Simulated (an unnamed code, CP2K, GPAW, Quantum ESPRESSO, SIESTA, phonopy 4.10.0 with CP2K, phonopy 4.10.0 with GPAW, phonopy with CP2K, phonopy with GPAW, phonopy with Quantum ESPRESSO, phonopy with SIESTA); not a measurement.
# TlGe (Pm-3m): frozen phonons in the unit cell, part 2 of 2

Is this structure of TlGe (Pm-3m) stable at the zone centre, and do the programs agree?

Quantum ESPRESSO 7.5; DFT PBE, plane waves, GBRV ultrasoft pseudopotentials (first level; the others are named where they enter).

So far, highest optical zone-centre mode (no LO-TO term) (cm⁻¹): step 5 (from forces to phonons, Quantum ESPRESSO PBE (own cell)) 82.3.

The structure was built from a prototype and need not be the compound's stable phase.

### 7. Displaced cells, CP2K PBE DZVP-MOLOPT-SR-GTH (own cell)

Level of this step: DFT PBE, Gaussian and plane waves, DZVP-MOLOPT-SR-GTH basis, GTH pseudopotentials (CP2K).

The input, forces.py:

```python
import os
import numpy as np
from ase.io import read, write
from ase.units import Rydberg
from ase.calculators.cp2k import CP2K
from glob import glob

INP = '''&FORCE_EVAL
 &DFT
  &XC
   &XC_FUNCTIONAL PBE
   &END
  &END
  &MGRID
   REL_CUTOFF 60
  &END
  &QS
   EPS_DEFAULT 1E-12
  &END
  &KPOINTS
   SCHEME MONKHORST-PACK 12 12 12
   GAMMA_CENTERED T
  &END
  &SCF
   EPS_SCF 2E-8
   SCF_GUESS ATOMIC
   ADDED_MOS 8
   &DIAGONALIZATION
   &END
   &MIXING
    METHOD BROYDEN_MIXING
    ALPHA 0.2
    NBUFFER 10
   &END
   &SMEAR
    METHOD FERMI_DIRAC
    ELECTRONIC_TEMPERATURE 1160
   &END
  &END
 &END
&END'''

def calculator(label):
    return CP2K(command='mpirun -n 4 cp2k.psmp -s', label=label, xc=None, basis_set='DZVP-MOLOPT-SR-GTH', basis_set_file='BASIS_MOLOPT',
                potential_file='GTH_POTENTIALS', pseudo_potential='GTH-PBE', cutoff=800 * Rydberg, max_scf=200,
                stress_tensor=False, print_level='MEDIUM', inp=INP)

forces = []
for name in sorted(glob('POSCAR-*')):
    atoms = read(name, format='vasp')
    atoms.calc = calculator(name.replace('POSCAR', 'disp'))
    forces.append(atoms.get_forces())
    print(name, 'energy', round(atoms.get_potential_energy(), 6), 'eV  largest force', round(float(abs(forces[-1]).max()), 5), 'eV/A', flush=True)
    atoms.calc.close()
np.save('forces.npy', np.array(forces))
```

The input, POSCAR:

```
Ge Tl
 1.0000000000000000
     3.7258667000000010    0.0000000000000000    0.0000000000000000
     0.0000000000000000    3.7258667000000010    0.0000000000000000
     0.0000000000000000    0.0000000000000000    3.7258667000000010
 Ge  Tl 
   1   1
Direct
  0.0000000000000000  0.0000000000000000  0.0000000000000000
  0.5000000000000000  0.5000000000000000  0.5000000000000000
```

The input, displace.py:

```python
import phonopy
from phonopy.interface.calculator import read_crystal_structure, write_supercells_with_displacements

cell, info = read_crystal_structure('POSCAR', interface_mode='vasp')
ph = phonopy.Phonopy(cell, supercell_matrix=[1, 1, 1], primitive_matrix='P')
ph.generate_displacements(distance=0.01)
write_supercells_with_displacements('vasp', ph.supercell, ph.supercells_with_displacements)
ph.save('phonopy_disp.yaml')
print(len(ph.supercells_with_displacements), 'displaced supercells of', len(ph.supercell), 'atoms')
```

Run with:

```sh
$ python displace.py
$ python forces.py
```

Output:

```text
POSCAR-001 energy -1464.370674 eV  largest force 0.01212 eV/A
POSCAR-002 energy -1464.370674 eV  largest force 0.01213 eV/A
```

Numbers from this step:

```
net force left over, by displaced cell : 0, 0 eV/Å
```

The largest force component is 0.012 eV/Å.

### 8. From forces to phonons, CP2K PBE DZVP-MOLOPT-SR-GTH (own cell)

The input, phonons.py:

```python
import numpy as np
import phonopy

ph = phonopy.load('phonopy_disp.yaml', produce_fc=False, is_nac=False)
f = np.load('forces.npy')
ph.forces = f - f.mean(axis=1, keepdims=True)
ph.produce_force_constants()
ph.symmetrize_force_constants()
ph.run_qpoints([[0, 0, 0]])
print('THz', np.round(ph.qpoints.frequencies[0], 3))
ph.set_irreps([0, 0, 0], degeneracy_tolerance=0.05)
ph.show_irreps()
```

Run with:

```sh
$ python phonons.py
```

Output:

```text
THz [-0.    -0.     0.     2.351  2.351  2.351]

-------------------------------
  Irreducible representations
-------------------------------
q-point: [0. 0. 0.]
Point group: m-3m
Point group at q-point: m-3m

Original rotation matrices:

     1         2         3         4         5         6
 --------  --------  --------  --------  --------  --------
  1  0  0  -1  0  0   0 -1  0   0  1  0  -1  0  0   1  0  0
  0  1  0   0 -1  0   1  0  0  -1  0  0   0 -1  0   0  1  0
  0  0  1   0  0 -1   0  0  1   0  0 -1   0  0  1   0  0 -1

     7         8         9        10        11        12
 --------  --------  --------  --------  --------  --------
  0  1  0   0 -1  0   1  0  0  -1  0  0   0 -1  0   0  1  0
 -1  0  0   1  0  0   0 -1  0   0  1  0  -1  0  0   1  0  0
  0  0  1   0  0 -1   0  0 -1   0  0  1   0  0 -1   0  0  1

    13        14        15        16        17        18
 --------  --------  --------  --------  --------  --------
 -1  0  0   1  0  0   0  1  0   0 -1  0   0  0  1   0  0 -1
  0  1  0   0 -1  0   1  0  0  -1  0  0   1  0  0  -1  0  0
  0  0 -1   0  0  1   0  0 -1   0  0  1   0  1  0   0 -1  0

    19        20        21        22        23        24
 --------  --------  --------  --------  --------  --------
  0  0  1   0  0 -1   0  0  1   0  0 -1   0  0  1   0  0 -1
  0 -1  0   0  1  0  -1  0  0   1  0  0   0  1  0   0 -1  0
  1  0  0  -1  0  0   0 -1  0   0  1  0  -1  0  0   1  0  0

    25        26        27        28        29        30
 --------  --------  --------  --------  --------  --------
  0  0 -1   0  0  1   0  0 -1   0  0  1   0  0 -1   0  0  1
  1  0  0  -1  0  0   0 -1  0   0  1  0  -1  0  0   1  0  0
  0 -1  0   0  1  0  -1  0  0   1  0  0   0  1  0   0 -1  0

    31        32        33        34        35        36
 --------  --------  --------  --------  --------  --------
  0  0 -1   0  0  1   0  1  0   0 -1  0   1  0  0  -1  0  0
[...]
37        38        39        40        41        42
 --------  --------  --------  --------  --------  --------
[...]
43        44        45        46        47        48
 --------  --------  --------  --------  --------  --------
[...]
Transformation matrix:

 1.000  0.000  0.000
 0.000  1.000  0.000
 0.000  0.000  1.000

Rotation matrices after transformation matrix:

     E         i        C4        S4       C4^2       sgh
 --------  --------  --------  --------  --------  --------
[...]
C4        S4       C4^2       sgh       C2        sgd
 --------  --------  --------  --------  --------  --------
[...]
C4^2       sgh       C2        sgd       C3        S6
 --------  --------  --------  --------  --------  --------
[...]
C2        sgd       C3        S6        C4        S4
 --------  --------  --------  --------  --------  --------
[...]
C3        S6        C2        sgd       C3        S6
 --------  --------  --------  --------  --------  --------
[...]
C4        S4        C3        S6        C4        S4
 --------  --------  --------  --------  --------  --------
[...]
0  1  0   0 -1  0   0  0  1   0  0 -1   0  0  1   0  0 -1
  1  0  0  -1  0  0   1  0  0  -1  0  0   0 -1  0   0  1  0

    C3        S6        C2        sgd       C3        S6
 --------  --------  --------  --------  --------  --------
  0 -1  0   0  1  0  -1  0  0   1  0  0   0 -1  0   0  1  0
  0  0  1   0  0 -1   0  0  1   0  0 -1   0  0 -1   0  0  1
 -1  0  0   1  0  0   0  1  0   0 -1  0   1  0  0  -1  0  0

    C2        sgd       C3        S6        C4        S4
 --------  --------  --------  --------  --------  --------
 -1  0  0   1  0  0   0  1  0   0 -1  0   1  0  0  -1  0  0
  0  0 -1   0  0  1   0  0 -1   0  0  1   0  0 -1   0  0  1
  0 -1  0   0  1  0  -1  0  0   1  0  0   0  1  0   0 -1  0

Character table:

  1 (  -0.000): T1u
    ( 3,   0.0) ( 3, 180.0) ( 1,   0.0) ( 1, 180.0) ( 1, 180.0) ( 1,   0.0)
    ( 1,   0.0) ( 1, 180.0) ( 1, 180.0) ( 1,   0.0) ( 1, 180.0) ( 1,   0.0)
    ( 1, 180.0) ( 1,   0.0) ( 1, 180.0) ( 1,   0.0) ( 0,   0.0) ( 0,   0.0)
    ( 1, 180.0) ( 1,   0.0) ( 0,   0.0) ( 0,   0.0) ( 1,   0.0) ( 1, 180.0)
    ( 0,   0.0) ( 0,   0.0) ( 1, 180.0) ( 1,   0.0) ( 0,   0.0) ( 0,   0.0)
    ( 1,   0.0) ( 1, 180.0) ( 0,   0.0) ( 0,   0.0) ( 1,   0.0) ( 1, 180.0)
    ( 0,   0.0) ( 0,   0.0) ( 1, 180.0) ( 1,   0.0) ( 0,   0.0) ( 0,   0.0)
    ( 1, 180.0) ( 1,   0.0) ( 0,   0.0) ( 0,   0.0) ( 1,   0.0) ( 1, 180.0)

  4 (   2.351): T1u
    ( 3,   0.0) ( 3, 180.0) ( 1,   0.0) ( 1, 180.0) ( 1, 180.0) ( 1,   0.0)
    ( 1,   0.0) ( 1, 180.0) ( 1, 180.0) ( 1,   0.0) ( 1, 180.0) ( 1,   0.0)
    ( 1, 180.0) ( 1,   0.0) ( 1, 180.0) ( 1,   0.0) ( 0,   0.0) ( 0,   0.0)
    ( 1, 180.0) ( 1,   0.0) ( 0,   0.0) ( 0,   0.0) ( 1,   0.0) ( 1, 180.0)
    ( 0,   0.0) ( 0,   0.0) ( 1, 180.0) ( 1,   0.0) ( 0,   0.0) ( 0,   0.0)
    ( 1,   0.0) ( 1, 180.0) ( 0,   0.0) ( 0,   0.0) ( 1,   0.0) ( 1, 180.0)
    ( 0,   0.0) ( 0,   0.0) ( 1, 180.0) ( 1,   0.0) ( 0,   0.0) ( 0,   0.0)
    ( 1, 180.0) ( 1,   0.0) ( 0,   0.0) ( 0,   0.0) ( 1,   0.0) ( 1, 180.0)
```

Numbers from this step:

* highest optical zone-centre mode (no LO-TO term): 78.43 cm⁻¹
* lowest optical zone-centre mode: 78.43 cm⁻¹

No LO-TO term; unit eigenvectors of the mass-weighted matrix. Modes at Γ, with each element's share of the kinetic energy:

```
mode  frequency (cm⁻¹)  symmetry  Ge %  Tl %
   1               0.0       T1u    26    74
   2               0.0       T1u    26    74
   3               0.0       T1u    26    74
   4              78.4       T1u    74    26
   5              78.4       T1u    74    26
   6              78.4       T1u    74    26
```

The highest optical mode goes from 82 cm⁻¹ in the first level to 78 cm⁻¹, in a cell 3.2 % larger, which alone would push it that way.

### 9. Side by side: Quantum ESPRESSO PBE GBRV ultrasoft 45 (own cell) and CP2K PBE DZVP-MOLOPT-SR-GTH 800 (own cell)

Both runs label their modes, so like is set beside like.

Worked out from the results:

- root-mean-square difference: 3.84 cm⁻¹
- largest difference: 3.84 cm⁻¹

Optical modes, paired by symmetry label. Frequencies side by side, by row:

```
q (reciprocal lattice)  mode  Quantum ESPRESSO PBE GBRV ultrasoft 45 (own cell) (cm⁻¹)  CP2K PBE DZVP-MOLOPT-SR-GTH 800 (own cell) (cm⁻¹)
                 0 0 0     4                                                     82.27                                              78.43
                 0 0 0     5                                                     82.27                                              78.43
                 0 0 0     6                                                     82.27                                              78.43
```

The largest difference on the solved modes is 3.8 cm⁻¹, 4.7 % of the first level's highest frequency, on a mode that goes from 82 to 78 cm⁻¹.

### 10. Displaced cells, GPAW PBE szp(dzp)

Atomic orbitals (szp(dzp)) on a grid make a smaller and less complete basis than plane waves.

This step: DFT PBE, scalar-relativistic, numerical atomic orbitals (szp(dzp)), GPAW PAW setups (GPAW 26.7.0).

The input, forces.py:

```python
import os
import numpy as np
from ase.io import read, write
from gpaw import GPAW, FermiDirac
from glob import glob
from ase.parallel import parprint, world

def calculator(label):
    return GPAW(mode='lcao', basis='szp(dzp)', h=0.14, xc='PBE', kpts={'size': (12, 12, 12), 'gamma': True},
                occupations=FermiDirac(0.1), convergence={'density': 1e-7}, maxiter=200, txt=label + '.txt')

forces = []
for name in sorted(glob('POSCAR-*')):
    atoms = read(name, format='vasp')
    atoms.calc = calculator(name.replace('POSCAR', 'disp'))
    forces.append(atoms.get_forces())
    parprint(name, 'energy', round(atoms.get_potential_energy(), 6), 'eV  largest force', round(float(abs(forces[-1]).max()), 5), 'eV/A', flush=True)
if world.rank == 0:
    np.save('forces.npy', np.array(forces))
```

The input, POSCAR:

```
Ge Tl
 1.0000000000000000
     3.6871264000000017    0.0000000000000000    0.0000000000000000
     0.0000000000000000    3.6871264000000017    0.0000000000000000
     0.0000000000000000    0.0000000000000000    3.6871264000000017
 Ge  Tl 
   1   1
Direct
  0.0000000000000000  0.0000000000000000  0.0000000000000000
  0.5000000000000000  0.5000000000000000  0.5000000000000000
```

displace.py is that of step 7.

Run with:

```sh
$ python displace.py
$ mpirun -n 4 gpaw python forces.py
```

Output:

```text
POSCAR-001 energy -5.709115 eV  largest force 0.0198 eV/A
POSCAR-002 energy -5.709133 eV  largest force 0.01533 eV/A
```

Hardware: 4 MPI ranks.

Worked out from the results:

* net force left over, by displaced cell: 0.00447, 6.50e-4 eV/Å

The largest force components lie between 0.015 and 0.020 eV/Å. The forces don't sum to zero: up to 0.0045 eV/Å is left over, a ripple of the grid that the frequencies inherit.

### 11. From forces to phonons, GPAW PBE szp(dzp)

phonons.py is that of step 8.

Run with:

```sh
$ python phonons.py
```

Output:

```text
THz [-0.    -0.    -0.     2.725  2.725  2.725]

-------------------------------
  Irreducible representations
-------------------------------
q-point: [0. 0. 0.]
Point group: m-3m
Point group at q-point: m-3m

Original rotation matrices:

     1         2         3         4         5         6
 --------  --------  --------  --------  --------  --------
  1  0  0  -1  0  0   0 -1  0   0  1  0  -1  0  0   1  0  0
  0  1  0   0 -1  0   1  0  0  -1  0  0   0 -1  0   0  1  0
  0  0  1   0  0 -1   0  0  1   0  0 -1   0  0  1   0  0 -1

     7         8         9        10        11        12
 --------  --------  --------  --------  --------  --------
[...]
13        14        15        16        17        18
 --------  --------  --------  --------  --------  --------
[...]
37        38        39        40        41        42
[...]
43        44        45        46        47        48
[...]
Transformation matrix:

 1.000  0.000  0.000
 0.000  1.000  0.000
 0.000  0.000  1.000

[...]
C4        S4       C4^2       sgh       C2        sgd
[...]
C4^2       sgh       C2        sgd       C3        S6
[...]
C2        sgd       C3        S6        C4        S4
[...]
C3        S6        C2        sgd       C3        S6
[...]
C4        S4        C3        S6        C4        S4
[...]
C3        S6        C2        sgd       C3        S6
 --------  --------  --------  --------  --------  --------
[...]
C2        sgd       C3        S6        C4        S4
 --------  --------  --------  --------  --------  --------
[...]
0  0 -1   0  0  1   0  0 -1   0  0  1   0  0 -1   0  0  1
  0 -1  0   0  1  0  -1  0  0   1  0  0   0  1  0   0 -1  0

Character table:

  1 (  -0.000): T1u
    ( 3,   0.0) ( 3, 180.0) ( 1,   0.0) ( 1, 180.0) ( 1, 180.0) ( 1,   0.0)
    ( 1,   0.0) ( 1, 180.0) ( 1, 180.0) ( 1,   0.0) ( 1, 180.0) ( 1,   0.0)
    ( 1, 180.0) ( 1,   0.0) ( 1, 180.0) ( 1,   0.0) ( 0,   0.0) ( 0,   0.0)
[...]
4 (   2.725): T1u
[...]
( 0,   0.0) ( 0,   0.0) ( 1, 180.0) ( 1,   0.0) ( 0,   0.0) ( 0,   0.0)
    ( 1, 180.0) ( 1,   0.0) ( 0,   0.0) ( 0,   0.0) ( 1,   0.0) ( 1, 180.0)
```

Numbers from this step:

* highest optical zone-centre mode (no LO-TO term): 90.91 cm⁻¹
* lowest optical zone-centre mode: 90.91 cm⁻¹

No LO-TO term; unit eigenvectors of the mass-weighted matrix. Modes at Γ, with each element's share of the kinetic energy:

```
mode  frequency (cm⁻¹)  symmetry  Ge %  Tl %
   1               0.0       T1u    26    74
   2               0.0       T1u    26    74
   3               0.0       T1u    26    74
   4              90.9       T1u    74    26
   5              90.9       T1u    74    26
   6              90.9       T1u    74    26
```

The highest optical mode goes from 82 cm⁻¹ in the first level to 91 cm⁻¹ in the same cell.

### 12. Side by side: Quantum ESPRESSO PBE GBRV ultrasoft 45 (own cell) and GPAW PBE szp(dzp)

Worked out from the results:

```yaml
root_mean_square_difference: 8.64 cm⁻¹
largest_difference: 8.64 cm⁻¹
```

Optical modes, paired by symmetry label. Frequencies side by side, by row:

```
q (reciprocal lattice)  mode  Quantum ESPRESSO PBE GBRV ultrasoft 45 (own cell) (cm⁻¹)  GPAW PBE szp(dzp) (cm⁻¹)
                 0 0 0     4                                                     82.27                     90.91
                 0 0 0     5                                                     82.27                     90.91
                 0 0 0     6                                                     82.27                     90.91
```

The largest difference on the solved modes is 8.6 cm⁻¹, 11 % of the first level's highest frequency, on a mode that goes from 82 to 91 cm⁻¹. With one functional a miss of this size is no scatter between programs: it points to the grid, as the forces didn't sum to zero, and perhaps the basis, of the second run.

### 13. All levels side by side

Results are set side by side.

Optical modes at the zone centre, no LO-TO term. Levels:

```
                                            level  volume (Å³/atom)  highest (cm⁻¹)  median (cm⁻¹)  lowest optical (cm⁻¹)  imaginary modes
Quantum ESPRESSO PBE GBRV ultrasoft 45 (own cell)             25.06            82.3           82.3                   82.3                0
       CP2K PBE DZVP-MOLOPT-SR-GTH 800 (own cell)             25.86            78.4           78.4                   78.4                0
                                GPAW PBE szp(dzp)             25.06            90.9           90.9                   90.9                0
```

The highest mode spans 78.4 to 90.9 cm⁻¹ over the rows.

### 14. What came out

```json
{
  "space group after relaxation": "Pm-3m",
  "highest and lowest optical mode, Quantum ESPRESSO PBE GBRV ultrasoft 45 (own cell)": "82 and 82 cm⁻¹",
  "highest and lowest optical mode, CP2K PBE DZVP-MOLOPT-SR-GTH 800 (own cell)": "78 and 78 cm⁻¹",
  "highest and lowest optical mode, GPAW PBE szp(dzp)": "91 and 91 cm⁻¹",
  "highest optical zone-centre mode (no LO-TO term) (first level)": "82.3 cm⁻¹"
}
```

What this shows: With Quantum ESPRESSO PBE the optical modes of TlGe at the zone centre lie at 82 cm⁻¹, so it is stable at Γ. In the first level's cell, GPAW PBE szp(dzp) misses Quantum ESPRESSO PBE GBRV ultrasoft 45 by 11 % of its highest frequency (root mean square). Each in its own relaxed cell, CP2K PBE DZVP-MOLOPT-SR-GTH 800 misses Quantum ESPRESSO PBE GBRV ultrasoft 45 by 4.7 % of its highest frequency (root mean square). CP2K PBE DZVP-MOLOPT-SR-GTH 800 (own cell) and GPAW PBE szp(dzp) stand 15 % apart by the same measure. The forces of GPAW PBE szp(dzp) don't sum to zero, a ripple of the grid, which takes part in the differences above. Run on this crystal but set aside and not shown: SIESTA PBE DZP (a faulty published potential; it missed the first level by 37 % in the root mean square). No row of the table has an imaginary mode at the zone centre; other wavevectors were not solved. Left out of this account: PBE with numerical atomic orbitals (DZP), PseudoDojo NC converted to PSML, since a potential file or the pair correction is known to be faulty here. What is said of the levels holds for those shown. These are harmonic frequencies at zero temperature: anharmonic shifts and linewidths and thermal expansion are left out. Spin-orbit coupling is left out, which can matter for the heavy elements here. In a metal the frequencies hang on the k mesh and the smearing, most of all near Kohn anomalies. The runs are without spin polarisation, although the cell has an odd electron count or an open d or f shell, so a magnetic state was not tested. The structure is a hypothetical one, built on a prototype. The electrons are smeared by 0.0999611 and 0.1 eV in the forces, which acts like an electron temperature; in a metal or semimetal, modes can move by several per cent with it and with the k mesh.

[Host names and launcher messages were left out of these logs when they were recorded.]

[Logs are printed without paths, hosts, clocks, repeated set-up lines and the standing remarks that a program may print on its own settings, such as how far it seeks lower states.]

[Hosts, paths, dates, database ids (printed as entryN), source tags and the programs' standing remarks are cut or masked in the printed files.]
